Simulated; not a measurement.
# Settings and their price: wurtzite SiC, size series (36 atoms)

The cell holds 36 atoms: 18 Si and 18 C. Its edges and angles: a = 9.228 Å, b = 9.228 Å, c = 5.048 Å, α = 90.0°, β = 90.0°, γ = 120.0°. It derives from SiC (wurtzite), repeated 3×3×1. Wurtzite SiC (a = 3.076 Å, c = 5.048 Å), 3 x 3 x 1 conventional cells; every coordinate displaced by a Gaussian of 0.08 Å.

Geometry: as in the input.

Reference run: Kohn-Sham DFT, PBE, PAW (set soft_2), plane waves, cutoff 420 eV, k-mesh 1×1×2, fixed occupations.

| Property | Result |
| --- | --- |
| r.m.s. force component | 2.751 eV/Å |
| pressure | 11.79 GPa |
| gap (highest filled to lowest empty level) | 1.174 eV |
| SCF cycles | 8 |
| time | 1.2 s on 4 threads of AMD EPYC 9R45, shared host |

Variants, in no order:
A. cutoff 350 eV
B. functional PBEsol
C. Γ point alone
D. functional HSE06

Q: Order the variants from the smallest to the largest r.m.s. change of the forces.

A, B, D, C.

```csv
variant,"Δ force, r.m.s. (meV/Å)",share of r.m.s. force (%)
A. cutoff 350 eV,7.19,0.262
B. functional PBEsol,22.0,0.798
D. functional HSE06,131,4.75
C. Γ point alone,285,10.4
```

The cell is under 6 Å thick along one periodic direction, so every atom has periodic images of itself close by, which move with it.

[Logs are printed without paths, hosts, clocks, repeated set-up lines and the standing remarks that a program may print on its own settings, such as how far it seeks lower states.]

[Hosts, paths, dates, database ids (printed as entryN), source tags and the programs' standing remarks are cut or masked in the printed files.]
